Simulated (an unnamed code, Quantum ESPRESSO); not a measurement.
# 1T-GeBr2, 1 layer in a field-effect set-up, part 2 of 7

Aim: where the induced charge goes and how the bands change when 1T-GeBr2, 1 layer is doped by a gate.

Quantum ESPRESSO 7.5; plane-wave DFT, PBE, GBRV ultrasoft pseudopotentials; geometry by the unnamed code with PAW datasets.

So far: The starting structure; Relaxation with the unnamed code.

## Step 3: SCF with pw.x: neutral sheet, no gate

The neutral sheet is the reference for densities and bands.

Level of this step: plane-wave DFT, PBE, GBRV ultrasoft pseudopotentials (Quantum ESPRESSO 7.5).

Input file g0.in:

```
&control
  prefix = 'g0'
  outdir = './out'
  pseudo_dir = './pseudo'
  calculation = 'scf'
  tprnfor = .true.
  tefield = .true.
  dipfield = .true.
/
&system
  ibrav = 0
  nat = 3
  ntyp = 2
  ecutwfc = 40
  ecutrho = 200
  occupations = 'smearing'
  smearing = 'fd'
  degauss = 0.004
  edir = 3
  emaxpos = 0.221842
  eopreg = 0.01
  eamp = 0.0
  nbnd = 20
/
&electrons
  conv_thr = 1e-07
  mixing_beta = 0.4
  electron_maxstep = 120
  mixing_mode = 'local-TF'
/
ATOMIC_SPECIES
  Br  79.9040  br_pbe_v1.4.uspp.F.UPF
  Ge  72.6300  ge_pbe_v1.4.uspp.F.UPF
CELL_PARAMETERS angstrom
  4.07240298143836 0.00000000000000 -0.00000000000000
  -2.03620149071918 3.52680443637311 -0.00000000000000
  -0.00000000000000 -0.00000000000000 24.80309096350000
ATOMIC_POSITIONS crystal
  Br  0.666666666667 0.333333333333 0.435274237481
  Ge  -0.000000000000 -0.000000000000 0.500000243248
  Br  0.333333333333 0.666666666667 0.564725519271
K_POINTS automatic
  12 12 1 0 0 0
```

Launch:

```
$ OMP_NUM_THREADS=1 mpirun -n 4 pw.x -nk 4 -in g0.in > g0.out
```

Log:

```text
Program PWSCF v.7.5 starts
[citation notice left out]

     Parallel version (MPI & OpenMP), running on       4 processor cores
     Number of MPI processes:                 4
     Threads/MPI process:                     1

     MPI processes distributed on     1 nodes
[...]
Current dimensions of program PWSCF are:
     Max number of different atomic species (ntypx) = 10
     Max number of k-points (npk) =  40000
     Max angular momentum in pseudopotentials (lmaxx) =  4
     Presently no symmetry can be used with electric field

     K-points division:     npool     =       4
     Subspace diagonalization in iterative solution of the eigenvalue problem:
     a serial algorithm will be used

     G-vector sticks info
     --------------------
     sticks:   dense  smooth     PW     G-vecs:    dense   smooth      PW
     Sum         823     649    211               114805    82233   14801

     Using Slab Decomposition

     bravais-lattice index     =            0
     lattice parameter (alat)  =       7.6957  a.u.
     unit-cell volume          =    2404.0004 (a.u.)^3
     number of atoms/cell      =            3
     number of atomic types    =            2
     number of electrons       =        28.00
     number of Kohn-Sham states=           20
     kinetic-energy cutoff     =      40.0000  Ry
     charge density cutoff     =     200.0000  Ry
     scf convergence threshold =      1.0E-07
     mixing beta               =       0.4000
     number of iterations used =            8  local-TF  mixing
     Exchange-correlation=  SLA  PW   PBX  PBC
                           (   1   4   3   4   0   0   0)

     celldm(1)=   7.695726  celldm(2)=   0.000000  celldm(3)=   0.000000
     celldm(4)=   0.000000  celldm(5)=   0.000000  celldm(6)=   0.000000

     crystal axes: (cart. coord. in units of alat)
               a(1) = (   1.000000   0.000000  -0.000000 )
               a(2) = (  -0.500000   0.866025  -0.000000 )
               a(3) = (  -0.000000  -0.000000   6.090530 )

     reciprocal axes: (cart. coord. in units 2 pi/alat)
               b(1) = (  1.000000  0.577350  0.000000 )
               b(2) = (  0.000000  1.154701  0.000000 )
               b(3) = (  0.000000  0.000000  0.164189 )

     PseudoPot. # 1 for Br read from file:
     ./pseudo/br_pbe_v1.4.uspp.F.UPF
     Pseudo is Ultrasoft + core correction, Zval =  7.0
     Generated by new atomic code, or converted to UPF format
     Using radial grid of  879 points,  6 beta functions with:
                l(1) =   0
                l(2) =   0
                l(3) =   1
                l(4) =   1
                l(5) =   2
                l(6) =   2
     Q(r) pseudized with  8 coefficients,  rinner =    1.100   1.100   1.100
                                                       1.100   1.100

     PseudoPot. # 2 for Ge read from file:
     ./pseudo/ge_pbe_v1.4.uspp.F.UPF
     Pseudo is Ultrasoft + core correction, Zval = 14.0
     Generated by new atomic code, or converted to UPF format
     Using radial grid of  873 points,  6 beta functions with:
                l(1) =   0
                l(2) =   0
                l(3) =   1
                l(4) =   1
                l(5) =   2
                l(6) =   2
     Q(r) pseudized with  8 coefficients,  rinner =    1.400   1.400   1.400
                                                       1.400   1.400

     atomic species   valence    mass     pseudopotential
     Br                7.00    79.90400     Br( 1.00)
     Ge               14.00    72.63000     Ge( 1.00)

     No symmetry found

   Cartesian axes

     site n.     atom                  positions (alat units)
         1        Br     tau(   1) = (   0.5000000   0.2886751   2.6510506  )
         2        Ge     tau(   2) = (   0.0000000  -0.0000000   3.0452663  )
         3        Br     tau(   3) = (  -0.0000000   0.5773503   3.4394775  )

     number of k points=    74  Fermi-Dirac smearing, width (Ry)=  0.0040
                       cart. coord. in units 2pi/alat
        k(    1) = (   0.0000000   0.0000000   0.0000000), wk =   0.0138889
        k(    2) = (   0.0000000   0.0962250   0.0000000), wk =   0.0277778
        k(    3) = (   0.0000000   0.1924501   0.0000000), wk =   0.0277778
        k(    4) = (   0.0000000   0.2886751   0.0000000), wk =   0.0277778
        k(    5) = (   0.0000000   0.3849002   0.0000000), wk =   0.0277778
        k(    6) = (   0.0000000   0.4811252   0.0000000), wk =   0.0277778
        k(    7) = (   0.0000000  -0.5773503   0.0000000), wk =   0.0138889
        k(    8) = (   0.0833333   0.0481125   0.0000000), wk =   0.0277778
        k(    9) = (   0.0833333   0.1443376   0.0000000), wk =   0.0277778
        k(   10) = (   0.0833333   0.2405626   0.0000000), wk =   0.0277778
[...]
k(   74) = (  -0.5000000  -0.8660254   0.0000000), wk =   0.0138889

     Dense  grid:   114805 G-vectors     FFT dimensions: (  36,  36, 216)

     Smooth grid:    82233 G-vectors     FFT dimensions: (  32,  32, 192)

     Initial potential from superposition of free atoms

     starting charge      27.9991, renormalised to      28.0000

     negative rho (up, down):  4.330E-04 0.000E+00

     Adding external electric field

     Computed dipole along edir(3) :
        Dipole               -0.0000 Ry au,         -0.0000 Debye
        Dipole field         -0.0000 Ry au,

        Potential amp.        0.0000 Ry
        Total length         46.4023 bohr

     Starting wfcs are   17 randomized atomic wfcs +    3 random wfcs

     Self-consistent Calculation

     iteration #  1     ecut=    40.00 Ry     beta= 0.40
     Davidson diagonalization with overlap
     ethr =  1.00E-02,  avg # of iterations =  7.3

     Threshold (ethr) on eigenvalues was too large:
     Diagonalizing with lowered threshold

     Davidson diagonalization with overlap
     ethr =  2.58E-04,  avg # of iterations =  3.5

     negative rho (up, down):  1.167E-04 0.000E+00

     Adding external electric field

     Computed dipole along edir(3) :
        Dipole               -0.0048 Ry au,         -0.0123 Debye
        Dipole field         -0.0000 Ry au,

        Potential amp.        0.0023 Ry
        Total length         46.4023 bohr

     total energy              =    -307.47805217 Ry
     estimated scf accuracy    <       0.07007593 Ry

     iteration #  2     ecut=    40.00 Ry     beta= 0.40
[...]
negative rho (up, down):  2.167E-04 0.000E+00

[...]
Dipole               -0.0109 Ry au,         -0.0277 Debye
[...]
total energy              =    -307.46756859 Ry
     estimated scf accuracy    <       0.03160951 Ry

     iteration #  3     ecut=    40.00 Ry     beta= 0.40
[...]
negative rho (up, down):  3.803E-04 0.000E+00

[...]
Dipole               -0.0014 Ry au,         -0.0035 Debye
[...]
total energy              =    -307.47225578 Ry
     estimated scf accuracy    <       0.00100832 Ry

     iteration #  4     ecut=    40.00 Ry     beta= 0.40
[...]
negative rho (up, down):  5.636E-04 0.000E+00

[...]
Dipole                0.0049 Ry au,          0.0126 Debye
[...]
total energy              =    -307.47229996 Ry
     estimated scf accuracy    <       0.00010878 Ry

     iteration #  5     ecut=    40.00 Ry     beta= 0.40
[...]
negative rho (up, down):  6.150E-04 0.000E+00

[...]
Dipole                0.0106 Ry au,          0.0271 Debye
[...]
total energy              =    -307.47231907 Ry
     estimated scf accuracy    <       0.00002529 Ry

     iteration #  6     ecut=    40.00 Ry     beta= 0.40
[...]
negative rho (up, down):  5.730E-04 0.000E+00

[...]
Dipole                0.0112 Ry au,          0.0284 Debye
[...]
total energy              =    -307.47231773 Ry
     estimated scf accuracy    <       0.00000929 Ry

     iteration #  7     ecut=    40.00 Ry     beta= 0.40
[...]
negative rho (up, down):  4.440E-04 0.000E+00

[...]
Dipole                0.0081 Ry au,          0.0207 Debye
[...]
total energy              =    -307.47231732 Ry
     estimated scf accuracy    <       0.00000549 Ry

     iteration #  8     ecut=    40.00 Ry     beta= 0.40
[...]
negative rho (up, down):  3.403E-04 0.000E+00

[...]
Dipole                0.0050 Ry au,          0.0127 Debye
[...]
total energy              =    -307.47231725 Ry
     estimated scf accuracy    <       0.00000120 Ry

     iteration #  9     ecut=    40.00 Ry     beta= 0.40
[...]
negative rho (up, down):  2.792E-04 0.000E+00

[...]
Dipole                0.0038 Ry au,          0.0097 Debye
[...]
total energy              =    -307.47231703 Ry
     estimated scf accuracy    <       0.00000090 Ry

     iteration # 10     ecut=    40.00 Ry     beta= 0.40
[...]
negative rho (up, down):  1.440E-04 0.000E+00

[...]
Dipole                0.0011 Ry au,          0.0028 Debye
[...]
total energy              =    -307.47231690 Ry
     estimated scf accuracy    <       0.00000040 Ry

     iteration # 11     ecut=    40.00 Ry     beta= 0.40
[...]
negative rho (up, down):  9.060E-05 0.000E+00

[...]
Dipole                0.0002 Ry au,          0.0005 Debye
[...]
total energy              =    -307.47231691 Ry
     estimated scf accuracy    <       0.00000016 Ry

     iteration # 12     ecut=    40.00 Ry     beta= 0.40
[...]
negative rho (up, down):  8.542E-05 0.000E+00

[...]
Dipole                0.0001 Ry au,          0.0003 Debye
[...]
total energy              =    -307.47231688 Ry
     estimated scf accuracy    <       0.00000010 Ry

     iteration # 13     ecut=    40.00 Ry     beta= 0.40
[...]
negative rho (up, down):  7.844E-05 0.000E+00

[...]
Dipole                0.0001 Ry au,          0.0002 Debye
[...]
End of self-consistent calculation

          k = 0.0000 0.0000 0.0000 ( 10313 PWs)   bands (ev):

   -28.1185 -28.1182 -28.1182 -28.1157 -28.1157 -18.4259 -17.9199 -10.7045
    -5.6315  -5.4781  -5.4781  -5.3412  -5.3412  -4.6657  -1.8043  -0.5974
    -0.5974   1.8669   2.0263   2.3675

          k = 0.0000 0.0962 0.0000 ( 10297 PWs)   bands (ev):

   -28.1185 -28.1183 -28.1181 -28.1158 -28.1156 -18.3968 -17.9059 -10.7271
    -5.8688  -5.6293  -5.6229  -5.4983  -5.2760  -4.4232  -1.5591  -0.6544
    -0.5207   1.9932   2.0839   2.4686

          k = 0.0000 0.1925 0.0000 ( 10257 PWs)   bands (ev):

   -28.1193 -28.1179 -28.1179 -28.1159 -28.1152 -18.3143 -17.8684 -10.7999
    -6.4751  -5.8924  -5.8779  -5.5833  -5.2526  -4.1987  -1.1974  -0.5033
    -0.3299   2.2330   2.3133   2.7465

          k = 0.0000 0.2887 0.0000 ( 10243 PWs)   bands (ev):

   -28.1204 -28.1178 -28.1176 -28.1158 -28.1144 -18.1928 -17.8196 -10.9268
    -7.0386  -6.2344  -6.1298  -5.5472  -5.2876  -4.2533  -1.0378  -0.1128
    -0.0154   2.5077   2.7189   3.1253

          k = 0.0000 0.3849 0.0000 ( 10276 PWs)   bands (ev):

   -28.1215 -28.1178 -28.1175 -28.1154 -28.1135 -18.0562 -17.7780 -11.0865
    -7.4794  -6.4314  -6.3388  -5.5225  -5.3455  -4.4837  -0.9005   0.0561
     0.3181   2.6618   3.0484   3.3812

          k = 0.0000 0.4811 0.0000 ( 10278 PWs)   bands (ev):

   -28.1223 -28.1178 -28.1175 -28.1150 -28.1128 -17.9367 -17.7613 -11.2239
    -7.7579  -6.4944  -6.4752  -5.5238  -5.3938  -4.7022  -0.8182   0.1516
     0.4426   2.4556   3.7185   4.0124

[...]
the Fermi energy is    -2.9359 ev

!    total energy              =    -307.47231689 Ry
     estimated scf accuracy    <          6.6E-09 Ry
     smearing contrib. (-TS)   =      -0.00000000 Ry
     internal energy E=F+TS    =    -307.47231689 Ry

     The total energy is F=E-TS. E is the sum of the following terms:
     one-electron contribution =   -1177.16304279 Ry
     hartree contribution      =     598.35242352 Ry
     xc contribution           =    -110.38138489 Ry
     ewald contribution        =     381.71968726 Ry
     electric field correction =       0.00000000 Ry

     convergence has been achieved in  13 iterations

     negative rho (up, down):  7.844E-05 0.000E+00

     Forces acting on atoms (cartesian axes, Ry/au):

     atom    1 type  1   force =    -0.00000032    0.00000005    0.00008777
     atom    2 type  2   force =     0.00000056   -0.00000006    0.00002159
     atom    3 type  1   force =    -0.00000025    0.00000000   -0.00010937

     Total force =     0.000142     Total SCF correction =     0.000112
     SCF correction compared to forces is large: reduce conv_thr to get better values

[...]
=------------------------------------------------------------------------------=
   JOB DONE.
=------------------------------------------------------------------------------=
[key lines of the parts left out:]
Dipole field          0.0000 Ry au,
```

This step gave:

```
free energy                          : -4183.3740 eV
Fermi energy                         : -2.936 eV
dipole along the normal              : 4.16e-5 e·Å
valence top, on the run's zero       : -4.155 eV
conduction bottom, on the run's zero : -1.804 eV
gap by band count                    : 2.351 eV
```

The run needed 13 iterations to bring the estimated error under 1e-07 Ry.

## Step 4: Valence density

The density shows how far the electrons spill into the vacuum.

Input file g0.rho.in:

```
&inputpp
  prefix = 'g0'
  outdir = './out'
  filplot = 'g0.rho.dat'
  plot_num = 0
/
```

Launch:

```
$ OMP_NUM_THREADS=1 mpirun -n 4 pp.x -in g0.rho.in > g0.rho.out
```

Log:

```text
[banner, memory and clock lines left out]
Program POST-PROC v.7.5 starts

          URL

     ./out/g0.save/

     IMPORTANT: XC functional enforced from input :
     Exchange-correlation= PBE
                           (   1   4   3   4   0   0   0)
     Any further DFT definition will be discarded
     Please, verify this is what you really want

     negative rho (up, down):  7.844E-05 0.000E+00

     Adding external electric field

     Computed dipole along edir(3) :
        Dipole                0.0001 Ry au,          0.0002 Debye
        Dipole field          0.0000 Ry au,

        Potential amp.       -0.0000 Ry
        Total length         46.4023 bohr

     Calling punch_plot, plot_num =   0
     Writing data to file  g0.rho.dat
     Message from routine chdens:
     namelist plot not found or invalid, exiting
```

Read from the output:

| Quantity | Value |
| --- | --- |
| electrons by integration | 28.00 e |

Mean over planes. Valence density, planar mean against z:

```tsv
z (Å)	valence density, planar mean (e/Å³)
7.5	6.5e-5
8.0	3.1e-4
8.5	0.00149
9.0	0.00742
9.5	0.0365
10.0	0.152
10.5	0.267
11.0	0.298
11.5	0.271
12.0	0.440
12.5	1.21
13.0	0.267
13.5	0.296
14.0	0.318
14.5	0.247
15.0	0.0912
15.5	0.0193
16.0	0.00394
16.5	8.1e-4
17.0	1.7e-4
17.5	3.5e-5
```

Valence density in the ca plane at fractional y = 0.333, with atoms of Br within 0.2 Å of it. It is the smooth field of the valence electrons, not physical close to the nuclei.

Ten steps, logarithmic in the rise over the least value, from '0' (0.0 e/Å³) to '9' (2.5 e/Å³), each cell a mean:
```
00000000000000002356665433333322100000000000
00000000000000013577876432222211000000000000
00000000000000013687777532111110000000000000
00000000000000024687977532111100000000000000
00000000000000013677787532111110000000000000
00000000000000012467776432222221000000000000
00000000000000001345654433333332100000000000
00000000000000000123333344445543100000000000
00000000000000000012223444555543210000000000
00000000000000000112233444555543210000000000
00000000000000001133443344444443100000000000
```
Columns run along c (16.0 Å, from fractional 0.15 to 0.79 of the cell), rows up along a (4.1 Å). Atoms in or near the plane, at fractional coordinates: Br at (0.44, 0.67).

## Step 5: Potential by pp.x

The neutral sheet's potential is written as the reference.

Input file g0.pot.in:

```
&inputpp
  prefix = 'g0'
  outdir = './out'
  filplot = 'g0.pot.dat'
  plot_num = 11
/
```

Launch:

```
$ OMP_NUM_THREADS=1 mpirun -n 4 pp.x -in g0.pot.in > g0.pot.out
```

(Continued in part 3 of 7.)

[Logs are printed without paths, hosts, clocks, repeated set-up lines and the standing remarks that a program may print on its own settings, such as how far it seeks lower states.]

[Hosts, paths, dates, database ids (printed as entryN), source tags and the programs' standing remarks are cut or masked in the printed files.]

[Maps of the electrostatic potential energy from the unnamed code leave out the sawtooth potential of an applied field or a dipole correction, so their vacuum need not be flat; planar profiles and work functions include it.]
